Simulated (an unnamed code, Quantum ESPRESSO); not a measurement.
# honeycomb InP, 1 layer: response to a perpendicular field, part 4 of 7

Aim: how honeycomb InP, 1 layer screens a field along its normal, and what the field does to its bands.

Quantum ESPRESSO 7.5; plane-wave DFT, RPBE, GBRV ultrasoft pseudopotentials made under PBE; geometry and cross-check by the unnamed code with PAW datasets.

So far. Step 4 (Potential by pp.x): The vacuum is flat to 0.1 meV/Å, so its level is well defined. Inside the slab the curve depends on the local part of the pseudopotentials; only the vacuum level has a meaning of its own. Step 5 (Bands along a path: no field): Along this path the valence top lies at K and the conduction bottom at Γ.

## 6. Ground state: field 0.1 V/Å

eamp is the field in Hartree atomic units (1 a.u. = 51.42 V/Å). With dipfield on, it is the field in the vacuum beside an isolated sheet. The run starts from the density of the one before.

f1.in

```
&control
  prefix = 'f1'
  outdir = './out'
  pseudo_dir = './pseudo'
  calculation = 'scf'
  tprnfor = .true.
  tefield = .true.
  dipfield = .true.
/
&system
  ibrav = 0
  nat = 2
  ntyp = 2
  ecutwfc = 40
  ecutrho = 200
  input_dft = 'rpbe'
  occupations = 'smearing'
  smearing = 'fd'
  degauss = 0.004
  edir = 3
  emaxpos = 0.97
  eopreg = 0.04
  eamp = 0.00194469
/
&electrons
  conv_thr = 1e-09
  mixing_beta = 0.4
  electron_maxstep = 120
  mixing_mode = 'plain'
  startingpot = 'file'
/
ATOMIC_SPECIES
  P   30.9738  p_pbe_v1.5.uspp.F.UPF
  In  114.8180  in_pbe_v1.4.uspp.F.UPF
CELL_PARAMETERS angstrom
  4.22032262281796 0.00000000000000 -0.00000000000000
  -2.11016131140898 3.65490660352653 -0.00000000000000
  -0.00000000000000 -0.00000000000000 17.50000000000000
ATOMIC_POSITIONS crystal
  P   0.666666666667 0.333333333333 0.485775125302
  In  0.333333333333 0.666666666667 0.514224874698
K_POINTS automatic
  6 6 1 0 0 0
```

Started as:

```console
$ cp -r out/f0.save out/f1.save
$ OMP_NUM_THREADS=1 mpirun -n 2 pw.x -nk 2 -in f1.in > f1.out
```

Log:

```text
[banner, memory and clock lines left out]
Program PWSCF v.7.5 starts
[...]
number of electrons       =        18.00
     number of Kohn-Sham states=           13
     kinetic-energy cutoff     =      40.0000  Ry
     charge density cutoff     =     200.0000  Ry
[...]
number of k points=    20  Fermi-Dirac smearing, width (Ry)=  0.0040
[...]
Dense  grid:    86843 G-vectors     FFT dimensions: (  36,  36, 150)
[...]
The initial density is read from file :
[...]
negative rho (up, down):  2.147E-04 0.000E+00
[...]
Starting wfcs are   13 randomized atomic wfcs
[...]
negative rho (up, down):  2.152E-04 0.000E+00
[...]
estimated scf accuracy    <       0.00160579 Ry
[...]
negative rho (up, down):  2.147E-04 0.000E+00
[...]
estimated scf accuracy    <       0.00126901 Ry
[...]
negative rho (up, down):  2.151E-04 0.000E+00
[...]
estimated scf accuracy    <       0.00000489 Ry
[...]
negative rho (up, down):  2.153E-04 0.000E+00
[...]
estimated scf accuracy    <       0.00000098 Ry
[...]
negative rho (up, down):  2.153E-04 0.000E+00
[...]
estimated scf accuracy    <       0.00000002 Ry
[...]
negative rho (up, down):  2.153E-04 0.000E+00
[...]
estimated scf accuracy    <          2.9E-09 Ry
[...]
negative rho (up, down):  2.152E-04 0.000E+00
[...]
Computed dipole along edir(3) :
        Dipole                0.2226 Ry au,          0.5657 Debye
        Dipole field          0.0015 Ry au,
        E field amplitude [Ha a.u.]:  1.9447E-03
        Potential amp.        0.0260 Ry
        Total length         31.7474 bohr
[...]
the Fermi energy is    -2.2582 ev
!    total energy              =    -149.06601259 Ry
     estimated scf accuracy    <          5.4E-10 Ry
     smearing contrib. (-TS)   =      -0.00000021 Ry
     internal energy E=F+TS    =    -149.06601238 Ry
[...]
one-electron contribution =    -370.34584878 Ry
     hartree contribution      =     191.12729682 Ry
     xc contribution           =     -43.74306627 Ry
     ewald contribution        =      73.89612977 Ry
     electric field correction =      -0.00052392 Ry
     convergence has been achieved in   7 iterations
     negative rho (up, down):  2.152E-04 0.000E+00
[...]
Total force =     0.002902     Total SCF correction =     0.000123
[...]
```

This step gave:

```
free energy                          : -2028.1464 eV
Fermi energy                         : -2.258 eV
dipole along the normal              : 0.1178 e·Å
valence top, on the run's zero       : -2.849 eV
conduction bottom, on the run's zero : -1.709 eV
gap by band count                    : 1.140 eV
```

The dipole goes from 0.0903 to 0.1178 e Å, 0.2744 e Å per V/Å.

## 7. Electrostatic potential

f1.pot.in

```
&inputpp
  prefix = 'f1'
  outdir = './out'
  filplot = 'f1.pot.dat'
  plot_num = 11
/
```

Started as:

```console
$ OMP_NUM_THREADS=1 mpirun -n 2 pp.x -in f1.pot.in > f1.pot.out
```

Read from the output:

| Quantity | Value |
| --- | --- |
| slope of the potential above | 0.1001 eV/Å |
| upper vacuum line continued to the top atoms, over the valence top | 4.373 eV |
| slope of the potential below | 0.09995 eV/Å |
| lower vacuum line continued to the bottom atoms, over the valence top | 5.705 eV |

The slope in the vacuum is 0.100 eV/Å for an applied 0.10 V/Å, as it should be.

## 8. SCF with pw.x: field 0.2 V/Å

f2.in is the input of step 6 with these lines changed:

```diff
@@ -1,3 +1,3 @@
 &control
-  prefix = 'f1'
+  prefix = 'f2'
   outdir = './out'
@@ -22,3 +22,3 @@
   eopreg = 0.04
-  eamp = 0.00194469
+  eamp = 0.00388938
 /
```

Started as:

```console
$ cp -r out/f0.save out/f2.save
$ OMP_NUM_THREADS=1 mpirun -n 2 pw.x -nk 2 -in f2.in > f2.out
```

Log:

```text
[banner, memory and clock lines left out]
Program PWSCF v.7.5 starts
[...]
number of electrons       =        18.00
     number of Kohn-Sham states=           13
     kinetic-energy cutoff     =      40.0000  Ry
     charge density cutoff     =     200.0000  Ry
[...]
number of k points=    20  Fermi-Dirac smearing, width (Ry)=  0.0040
[...]
Dense  grid:    86843 G-vectors     FFT dimensions: (  36,  36, 150)
[...]
The initial density is read from file :
[...]
negative rho (up, down):  2.147E-04 0.000E+00
[...]
Starting wfcs are   13 randomized atomic wfcs
[...]
negative rho (up, down):  2.144E-04 0.000E+00
[...]
estimated scf accuracy    <       0.00624064 Ry
[...]
negative rho (up, down):  2.136E-04 0.000E+00
[...]
estimated scf accuracy    <       0.00477745 Ry
[...]
negative rho (up, down):  2.144E-04 0.000E+00
[...]
estimated scf accuracy    <       0.00001649 Ry
[...]
negative rho (up, down):  2.151E-04 0.000E+00
[...]
estimated scf accuracy    <       0.00000370 Ry
[...]
negative rho (up, down):  2.153E-04 0.000E+00
[...]
estimated scf accuracy    <       0.00000007 Ry
[...]
negative rho (up, down):  2.154E-04 0.000E+00
[...]
estimated scf accuracy    <       0.00000001 Ry
[...]
negative rho (up, down):  2.154E-04 0.000E+00
[...]
estimated scf accuracy    <          2.3E-09 Ry
[...]
negative rho (up, down):  2.154E-04 0.000E+00
[...]
Computed dipole along edir(3) :
        Dipole                0.2742 Ry au,          0.6970 Debye
        Dipole field          0.0019 Ry au,
        E field amplitude [Ha a.u.]:  3.8894E-03
        Potential amp.        0.1268 Ry
        Total length         31.7474 bohr
[...]
the Fermi energy is    -2.2429 ev
!    total energy              =    -149.06697871 Ry
     estimated scf accuracy    <          4.4E-11 Ry
     smearing contrib. (-TS)   =      -0.00000022 Ry
     internal energy E=F+TS    =    -149.06697849 Ry
[...]
one-electron contribution =    -370.33962341 Ry
     hartree contribution      =     191.12189700 Ry
     xc contribution           =     -43.74376750 Ry
     ewald contribution        =      73.89612977 Ry
     electric field correction =      -0.00161435 Ry
     convergence has been achieved in   8 iterations
     negative rho (up, down):  2.154E-04 0.000E+00
[...]
Total force =     0.003778     Total SCF correction =     0.000031
[...]
```

This step gave:

| Property | Result |
| --- | --- |
| free energy | -2028.1596 eV |
| Fermi energy | -2.243 eV |
| dipole along the normal | 0.1451 e·Å |
| valence top, on the run's zero | -2.832 eV |
| conduction bottom, on the run's zero | -1.695 eV |
| gap by band count | 1.137 eV |

The dipole goes from 0.0903 to 0.1451 e Å, 0.2739 e Å per V/Å.

## 9. Electrostatic potential

f2.pot.in

```
&inputpp
  prefix = 'f2'
  outdir = './out'
  filplot = 'f2.pot.dat'
  plot_num = 11
/
```

Started as:

```console
$ OMP_NUM_THREADS=1 mpirun -n 2 pp.x -in f2.pot.in > f2.pot.out
```

This step gave:

```
slope of the potential above                                          : 0.2001 eV/Å
upper vacuum line continued to the top atoms, over the valence top    : 4.234 eV
slope of the potential below                                          : 0.1999 eV/Å
lower vacuum line continued to the bottom atoms, over the valence top : 5.837 eV
```

The slope in the vacuum is 0.200 eV/Å for an applied 0.20 V/Å, as it should be.

## 10. Bands along a path: field 0.2 V/Å

f2.bands.in

```
&control
  prefix = 'f2.bands'
  outdir = './out'
  pseudo_dir = './pseudo'
  calculation = 'bands'
  tefield = .true.
  dipfield = .true.
/
&system
  ibrav = 0
  nat = 2
  ntyp = 2
  ecutwfc = 40
  ecutrho = 200
  input_dft = 'rpbe'
  occupations = 'smearing'
  smearing = 'fd'
  degauss = 0.004
  edir = 3
  emaxpos = 0.97
  eopreg = 0.04
  eamp = 0.00388938
  nbnd = 15
/
&electrons
  conv_thr = 1e-07
  mixing_beta = 0.4
  electron_maxstep = 120
  mixing_mode = 'local-TF'
/
ATOMIC_SPECIES
  P   30.9738  p_pbe_v1.5.uspp.F.UPF
  In  114.8180  in_pbe_v1.4.uspp.F.UPF
CELL_PARAMETERS angstrom
  4.22032262281796 0.00000000000000 -0.00000000000000
  -2.11016131140898 3.65490660352653 -0.00000000000000
  -0.00000000000000 -0.00000000000000 17.50000000000000
ATOMIC_POSITIONS crystal
  P   0.666666666667 0.333333333333 0.485775125302
  In  0.333333333333 0.666666666667 0.514224874698
K_POINTS crystal_b
4
  0.0000000000 0.0000000000 0.0000000000 14
  0.5000000000 0.0000000000 0.0000000000 14
  0.3333333333 0.3333333333 0.0000000000 14
  0.0000000000 0.0000000000 0.0000000000 1
```

Started as:

```console
$ cp -r out/f2.save out/f2.bands.save
$ cp out/f2.xml out/f2.bands.xml
$ OMP_NUM_THREADS=1 mpirun -n 2 pw.x -nk 2 -in f2.bands.in > f2.bands.out
```

Log:

```text
[banner, memory and clock lines left out]
Program PWSCF v.7.5 starts
[citation notice left out]

[...]
bravais-lattice index     =            0
     lattice parameter (alat)  =       7.9753  a.u.
     unit-cell volume          =    1821.6150 (a.u.)^3
     number of atoms/cell      =            2
     number of atomic types    =            2
     number of electrons       =        18.00
     number of Kohn-Sham states=           15
     kinetic-energy cutoff     =      40.0000  Ry
     charge density cutoff     =     200.0000  Ry
     Exchange-correlation= RPBE
                           (   1   4  44   4   0   0   0)

[...]
PseudoPot. # 1 for P  read from file:
     ./pseudo/p_pbe_v1.5.uspp.F.UPF
     Pseudo is Ultrasoft + core correction, Zval =  5.0
     Generated by new atomic code, or converted to UPF format
     Using radial grid of  903 points,  6 beta functions with:
                l(1) =   0
                l(2) =   0
                l(3) =   1
                l(4) =   1
                l(5) =   2
                l(6) =   2
     Q(r) pseudized with  8 coefficients,  rinner =    1.300   1.300   1.300
                                                       1.300   1.300

     PseudoPot. # 2 for In read from file:
     ./pseudo/in_pbe_v1.4.uspp.F.UPF
     Pseudo is Ultrasoft + core correction, Zval = 13.0
     Generated by new atomic code, or converted to UPF format
     Using radial grid of  889 points,  6 beta functions with:
                l(1) =   0
                l(2) =   0
                l(3) =   1
                l(4) =   1
                l(5) =   2
                l(6) =   2
     Q(r) pseudized with  6 coefficients,  rinner =    1.400   1.400   1.400
                                                       1.400   1.400

     atomic species   valence    mass     pseudopotential
     P                 5.00    30.97380     P ( 1.00)
     In               13.00   114.81800     In( 1.00)

     No symmetry found

[...]
number of k points=    43  Fermi-Dirac smearing, width (Ry)=  0.0040
[...]
Dense  grid:    86843 G-vectors     FFT dimensions: (  36,  36, 150)

     Smooth grid:    62119 G-vectors     FFT dimensions: (  36,  36, 135)

     The potential is recalculated from file :
     ./out/f2.bands.save/charge-density

     negative rho (up, down):  2.154E-04 0.000E+00

     Adding external electric field

     Computed dipole along edir(3) :
        Dipole                0.2742 Ry au,          0.6970 Debye
        Dipole field          0.0019 Ry au,

        E field amplitude [Ha a.u.]:  3.8894E-03
        Potential amp.        0.1268 Ry
        Total length         31.7474 bohr

     Starting wfcs are   13 randomized atomic wfcs +    2 random wfcs

     Band Structure Calculation
     Davidson diagonalization with overlap

     ethr =  5.56E-10,  avg # of iterations = 66.5

     End of band structure calculation

          k = 0.0000 0.0000 0.0000 (  7687 PWs)   bands (ev):

   -16.9602 -16.8222 -16.8222 -16.7314 -16.7314 -12.8611  -4.7333  -3.0145
    -3.0145  -1.6947   0.8222   1.6832   2.1848   2.1848   2.2939

          k = 0.0357 0.0206 0.0000 (  7663 PWs)   bands (ev):

   -16.9596 -16.8226 -16.8215 -16.7316 -16.7311 -12.8503  -4.7335  -3.1638
    -3.0368  -1.5541   0.8367   1.6935   2.1605   2.2276   2.3109

[...]
```

Band numbers count within the set of bands kept for display. The electronic bands at the labelled points (eV, zero at the highest filled level of the SCF mesh; v1 is the highest filled band, c1 the lowest empty one):

```
  point     v3     v2     v1    c1    c2    c3    c4
      Γ  -1.90  -0.18  -0.18  1.14  3.65  4.52  5.02
halfway  -3.25  -1.11  -0.92  2.51  3.66  4.95  5.51
      M  -5.08  -1.47  -0.34  2.08  2.92  6.24  6.73
halfway  -5.05  -2.23  -0.17  2.25  3.99  6.10  6.74
      K  -5.08  -2.79   0.00  2.23  5.44  5.55  6.87
halfway  -3.59  -1.42  -0.94  2.85  4.17  4.76  5.38
      Γ  -1.90  -0.18  -0.18  1.14  3.65  4.52  5.02
```

The electronic bands as a text plot (rows in eV, shown from -5.1 to 5.1 only):

```
    4.9 |++++++++++++                 +     +++    +++  +++++++++
    4.5 |+++++++                     +         +++++  +++++++++++
    4.1 |                          ++               +++++++
    3.6 |++++++++++++            ++                        ++++++
    3.2 |            +++++     ++
    2.8 |                 +++++                  ++++++++
    2.4 |     +++++++++++++     +++++++++++++++++        ++
    1.9 |    +             +++++                           ++
    1.5 |  ++                                                +++
    1.1 |++                                                     +
    0.7 |
    0.2 |
   -0.2 |*****             **********************            ****
   -0.6 |  ** *****    ****                      ***     *****
   -1.0 |    *** ******                             *********
   -1.5 |       *      *********                    **
   -1.9 |*****                  ***              ***       ******
   -2.3 |     ***                  ***        ***        **
   -2.7 |        **                   ********          *
   -3.2 |          *                                  **
   -3.6 |           *                               **
   -4.0 |            **                            *
   -4.4 |              *                       ****
   -4.9 |               ***********************
         Γ                   M           K                      Γ
```

Upper empty bands that drop with the field can be states of the vacuum, held by the sawtooth; they depend on the cell's width.

Along this path the valence top lies at K and the conduction bottom at Γ.

## 11. Self-consistent run: field -0.2 V/Å

f3.in is the input of step 8 with these lines changed:

```diff
@@ -1,3 +1,3 @@
 &control
-  prefix = 'f2'
+  prefix = 'f3'
   outdir = './out'
@@ -22,3 +22,3 @@
   eopreg = 0.04
-  eamp = 0.00388938
+  eamp = -0.00388938
 /
```

Started as:

```console
$ cp -r out/f0.save out/f3.save
$ OMP_NUM_THREADS=1 mpirun -n 2 pw.x -nk 2 -in f3.in > f3.out
```

Log:

```text
[banner, memory and clock lines left out]
Program PWSCF v.7.5 starts
[...]
number of electrons       =        18.00
     number of Kohn-Sham states=           13
     kinetic-energy cutoff     =      40.0000  Ry
     charge density cutoff     =     200.0000  Ry
[...]
number of k points=    20  Fermi-Dirac smearing, width (Ry)=  0.0040
[...]
Dense  grid:    86843 G-vectors     FFT dimensions: (  36,  36, 150)
[...]
The initial density is read from file :
[...]
negative rho (up, down):  2.147E-04 0.000E+00
[...]
Starting wfcs are   13 randomized atomic wfcs
[...]
negative rho (up, down):  2.107E-04 0.000E+00
[...]
estimated scf accuracy    <       0.00661503 Ry
[...]
negative rho (up, down):  2.124E-04 0.000E+00
[...]
estimated scf accuracy    <       0.00536070 Ry
[...]
negative rho (up, down):  2.119E-04 0.000E+00
[...]
estimated scf accuracy    <       0.00002102 Ry
[...]
negative rho (up, down):  2.119E-04 0.000E+00
[...]
estimated scf accuracy    <       0.00000610 Ry
[...]
negative rho (up, down):  2.121E-04 0.000E+00
[...]
estimated scf accuracy    <       0.00000024 Ry
[...]
negative rho (up, down):  2.122E-04 0.000E+00
[...]
estimated scf accuracy    <       0.00000001 Ry
[...]
negative rho (up, down):  2.122E-04 0.000E+00
[...]
estimated scf accuracy    <          1.3E-09 Ry
[...]
negative rho (up, down):  2.122E-04 0.000E+00
[...]
Computed dipole along edir(3) :
        Dipole                0.0666 Ry au,          0.1693 Debye
        Dipole field          0.0005 Ry au,
        E field amplitude [Ha a.u.]: -3.8894E-03
        Potential amp.       -0.2761 Ry
        Total length         31.7474 bohr
[...]
the Fermi energy is    -2.3138 ev
!    total energy              =    -149.06432404 Ry
     estimated scf accuracy    <          4.6E-10 Ry
     smearing contrib. (-TS)   =      -0.00000020 Ry
     internal energy E=F+TS    =    -149.06432384 Ry
[...]
one-electron contribution =    -370.35250651 Ry
     hartree contribution      =     191.13195559 Ry
     xc contribution           =     -43.74045135 Ry
     ewald contribution        =      73.89612977 Ry
     electric field correction =       0.00054866 Ry
     convergence has been achieved in   8 iterations
     negative rho (up, down):  2.122E-04 0.000E+00
[...]
Total force =     0.000226     Total SCF correction =     0.000137
[...]
```

Numbers from this step:

```
free energy                          : -2028.1234 eV
Fermi energy                         : -2.314 eV
dipole along the normal              : 0.03525 e·Å
valence top, on the run's zero       : -2.908 eV
conduction bottom, on the run's zero : -1.760 eV
gap by band count                    : 1.147 eV
```

The dipole goes from 0.0903 to 0.0352 e Å, 0.2754 e Å per V/Å.

(Continued in part 5 of 7.)

[Logs are printed without paths, hosts, clocks, repeated set-up lines and the standing remarks that a program may print on its own settings, such as how far it seeks lower states.]

[Hosts, paths, dates, database ids (printed as entryN), source tags and the programs' standing remarks are cut or masked in the printed files.]

[Maps of the electrostatic potential energy from the unnamed code leave out the sawtooth potential of an applied field or a dipole correction, so their vacuum need not be flat; planar profiles and work functions include it.]
